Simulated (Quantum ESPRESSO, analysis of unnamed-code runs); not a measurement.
# Calculated records

Some values are withheld and marked by numbers in brackets.

## Vibrations at Na_K in KBr (Fm-3m) from displaced atoms (Quantum ESPRESSO)

The cell holds 64 atoms: 31 K, 32 Br and 1 Na. Cell: a = 13.343 Å, b = 13.343 Å, c = 13.343 Å, α = 90.0°, β = 90.0°, γ = 90.0°. It derives from KBr. Nearest the centre at fractional (0.500, 0.500, 0.500): Na57 at 0.02 Å, Br62 at 3.19 Å, Br63 at 3.19 Å, Br53 at 3.19 Å, Br31 at 3.19 Å, Br46 at 3.20 Å, Br61 at 3.21 Å, K50 at 4.68 Å.

| Quantity | Value |
| --- | --- |
| method | Quantum ESPRESSO plane-wave DFT, PBE, GBRV 1.5 PBE potentials; relaxation of all atoms of a defect supercell at fixed charge in a uniform background (and 2 further levels or steps) |
| program | Quantum ESPRESSO 7.5 and analysis of the unnamed code runs 0.2.0 |
| settings of one run | cutoff 612.256 eV, 264 bands, valence K: 9.0, Br: 7.0, Na: 9.0 e, potential kinds K: us, Br: us, Na: us |
| cost | 43 runs, 2.9 h in all on 4 MPI ranks of Arm Neoverse V1, shared host (the runs of this entry) |
| notes | Limits: harmonic modes at zero temperature, one cell at the zone centre, and PBE’s own bond lengths, which move frequencies by a few per cent; hydrogen in a bridge or a short hydrogen bond is strongly anharmonic, and modes on the outer displaced atoms depend on the cut. |
| atoms displaced | 7 |
| highest modes | 98 (3 modes), 81 (3 modes), 75 (4 modes) cm⁻¹ |
| highest mode lies on | [1] |

Fill in the bracketed values.

[1] highest mode lies on (K31NaBr32 (Na_K)): Na57, share 0.72. The highest mode lies at 98 cm⁻¹, with a share of 0.72 on Na57.

[Hosts, paths, dates, database ids (printed as entryN), source tags and the programs' standing remarks are cut or masked in the printed files.]
